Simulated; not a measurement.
Computed results, one entry a study.

### 1T-ZrS2 monolayer in a perpendicular field

The cell holds 3 atoms: 2 S and 1 Zr. Its edges and angles: a = 3.648 Å, b = 3.648 Å, c = 20.918 Å, α = 90.0°, β = 90.0°, γ = 120.0°. Vacuum lies along c.

```xyz
3
Lattice="3.6484 0.0000 0.0000 -1.8242 3.1596 0.0000 0.0000 0.0000 20.9176" Properties=species:S:1:pos:R:3
S     1.8242    1.0532    9.0000
Zr    0.0000    0.0000   10.4588
S     0.0000    2.1064   11.9176
```

```yaml
method: plane-wave DFT, PBE-D3(BJ), built-in PAW (set soft_1); PAW set soft_1 (and 1 further level or step)
program: unnamed code
settings_of_one_run: cutoff 420 eV, 18×18×1 k-mesh, smearing width 0.02585 eV, 1 layers, stack 1T-ZrS2 monolayer, PAW set soft 1
cost: 4 runs, 71 s in all on 2 threads of Arm Neoverse V1, shared host (the runs of this entry)
notes: The program’s warnings: xc potential rough in thin density. Semilocal functionals give gaps that are too small, and excitons are not included. Spin-orbit coupling is left out.
gap_without_field: 1.10 eV
ionisation_energy_upper_face: 6.40 eV
electron_affinity_upper_face: 5.30 eV
equivalent_conductor_thickness_atoms_held: 4.73 Å
```

The induced dipole equals that of a perfect conductor 4.73 Å thick, while the outer atoms lie 2.92 Å apart; an out-of-plane ε follows only once a thickness t is chosen, by 1 − 1/ε = 4.73 Å / t. The gap stays within 0.01 eV of 1.10 eV over the fields run, up to 0.1 V/Å in size.

## 1T-SnBr2 monolayer in a perpendicular field

The cell holds 3 atoms: 2 Br and 1 Sn. Its edges and angles: a = 4.300 Å, b = 4.300 Å, c = 21.397 Å, α = 90.0°, β = 90.0°, γ = 120.0°. Vacuum lies along c.

```yaml
method: plane-wave DFT, PBE-D3(BJ), built-in PAW (set soft_1); PAW set soft_1 (and 1 further level or step)
program: unnamed code
settings_of_one_run: cutoff 420 eV, 18×18×1 k-mesh, smearing width 0.02585 eV, 1 layers, stack 1T-SnBr2 monolayer, PAW set soft 1
cost: 4 runs, 2 min in all on 2 threads of Arm Neoverse V1, shared host (the runs of this entry)
notes: The program’s warnings: xc potential rough in thin density. Semilocal functionals give gaps that are too small, and excitons are not included. Spin-orbit coupling is left out, which matters for the bands of elements this heavy.
gap_without_field: 2.27 eV
ionisation_energy_upper_face: 6.48 eV
electron_affinity_upper_face: 4.21 eV
equivalent_conductor_thickness_atoms_held: 4.88 Å
```

The induced dipole equals that of a perfect conductor 4.88 Å thick, while the outer atoms lie 3.40 Å apart; an out-of-plane ε follows only once a thickness t is chosen, by 1 − 1/ε = 4.88 Å / t. The gap stays within 0.01 eV of 2.27 eV over the fields run, up to 0.1 V/Å in size.

[Logs are printed without paths, hosts, clocks, repeated set-up lines and the standing remarks that a program may print on its own settings, such as how far it seeks lower states.]

[Hosts, paths, dates, database ids (printed as entryN), source tags and the programs' standing remarks are cut or masked in the printed files.]

[Maps of the electrostatic potential energy from the program leave out the sawtooth potential of an applied field or a dipole correction, so their vacuum need not be flat; planar profiles and work functions include it.]
